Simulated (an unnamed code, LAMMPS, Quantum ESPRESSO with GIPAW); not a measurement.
# From local structure to NMR parameters in B8Li6O15

The model is a borate glass of 29 atoms, B8Li6O15, relaxed by DFT.

```
atom  surroundings   further  mean bond (Å)  bridge angle (°)
  B1          B[3]  next 3 B          1.388               133
  B2          B[4]  next 4 B          1.494               134
  B3          B[3]  next 2 B          1.392               128
  B4          B[4]  next 3 B          1.504               126
  B5          B[3]  next 3 B          1.383               132
  B6          B[3]  next 3 B          1.379               154
  B7          B[3]  next 2 B          1.389               141
  B8          B[3]  next 2 B          1.392               153
 Li9         Li[6]         -          2.216                 -
Li10         Li[5]         -          2.110                 -
Li11         Li[6]         -          2.137                 -
Li12         Li[3]         -          1.972                 -
Li13         Li[3]         -          1.936                 -
Li14         Li[5]         -          2.044                 -
```

**Question.** What NMR parameters does DFT with PBE give for these sites (GIPAW shieldings, PAW field gradients)?

Reference lines, from the same functional and files: 7Li: δ = (88.01 − σ), zero at aqueous Li+, fitted to 7 measured sites in Li2CO3, Li2O, Li2S, Li2Si2O5, Li3PO4, LiF and SrLi2SiO4, with a scatter of 0.55 ppm (standard error over the points kept); 11B: δ = (94.1 − σ) / 0.982, zero at BF3·OEt2, fitted to 4 measured sites in BN, Ca(BH4)2, CaB2Si2O8 and Na2Al2B2O7, with a scatter of 0.18 ppm (standard error over the points kept). Those crystals were relaxed in atoms and cell by the unnamed code on the PAW set used for this model (soft_2). The σ that goes into the lines is σ_iso plus the shape term of a spherical sample, 8.2 ppm here. NaBH4 (an ordered model of a disordered phase, 8 ppm off the line) was left out of the boron fit. Of the shifts, some of 7Li (fitted from -0.65 to 2.8 ppm) lie beyond the fitted range, where the error can exceed the scatter.

σ_iso holds no macroscopic shape term. C_Q is for 7Li and 11B.

```
atom  σ_iso (ppm)  span (ppm)  δ_iso (ppm)  C_Q (MHz)   η_Q
  B1         71.6        20.3         14.6       2.70  0.32
  B2         88.4        18.5         -2.6      -0.61  0.98
  B3         68.4        66.4         17.8       2.37  0.71
  B4         82.1        27.8          3.8       1.37  0.96
  B5         74.0        25.1         12.2       2.19  0.33
  B6         77.9        14.5          8.1       2.13  0.14
  B7         71.7        62.4         14.5       2.35  0.70
  B8         75.8        72.0         10.2       2.29  0.75
 Li9        81.88         5.4        -2.07      0.172  0.82
Li10        81.26        12.5        -1.45      0.295  0.58
Li11        81.89        10.4        -2.08      0.238  0.38
Li12        80.72        16.7        -0.91      0.380  0.67
Li13        80.28        14.6        -0.47     -0.414  0.77
Li14        79.97        12.6        -0.16      0.353  0.80
```

The 7Li shift falls as the mean bond lengthens (correlation -0.82 over 6 atoms). Higher coordination shields B: the mean shift drops by 12 ppm for each further neighbour. Planar BO3 has the far larger coupling (P_Q 2.4 against 1.1 MHz), which broadens its line and pulls it towards the narrow BO4 line, the more so the weaker the magnet. Over the 6 sites of class B[3], δ_iso falls with the mean bridging angle, by 0.27 ppm for each degree (correlation -0.85; few points, so a rough guide). The shares of structural units belong to this one small cell, cooled at 100 K/ps, and are not those of a real glass; strain and the lack of motion tend to raise C_Q of tetrahedral and modifier sites. Four-coordinate boron with a non-bridging oxygen, which this model holds, is rare in real glasses and comes from the quench potential. The cell's shape was held, which leaves principal stresses that differ by up to 7.4 GPa. The response used a single k-point, (¼, ¼, ¼). In tests on three oxide cells of about 25 atoms that left errors of 1 to 3.5 ppm on Si and Al, under 1 ppm on B, Li and H and 5 to 12 ppm on O (r.m.s., against a shifted 2×2×2 mesh); other nuclei were not tested. Spans missed by up to 10 ppm on Si and Al and by tens of ppm on O, so none are given for anions.

Measured cost of this study's runs, whether or not they are used above (Li6B8O15, 29 atoms), on shared hosts:

| program | run | level | k-mesh | cutoff | hardware | wall time |
| --- | --- | --- | --- | --- | --- | --- |
| unnamed code | cell relaxation | PBE | 2×2×2 | 420 eV | 4 threads of Arm Neoverse V2 | 34 s |
| unnamed code | SCF and fields at the nuclei | PBE | 2×2×2 | 420 eV | 2 threads of Intel Xeon at 2.30GHz | 8 s |

Each time is that of one step. Some steps read the files of earlier runs, which need not all be listed here.

[Logs are printed without paths, hosts, clocks, repeated set-up lines and the standing remarks that a program may print on its own settings, such as how far it seeks lower states.]

[Hosts, paths, dates, database ids (printed as entryN), source tags and the programs' standing remarks are cut or masked in the printed files.]

[Where a shifted k mesh is named, it is that of the shielding runs; field gradients and relaxations by the unnamed code can have run on the unshifted mesh.]

[This study's Quantum ESPRESSO runs used a patched development version (8.0dev).]
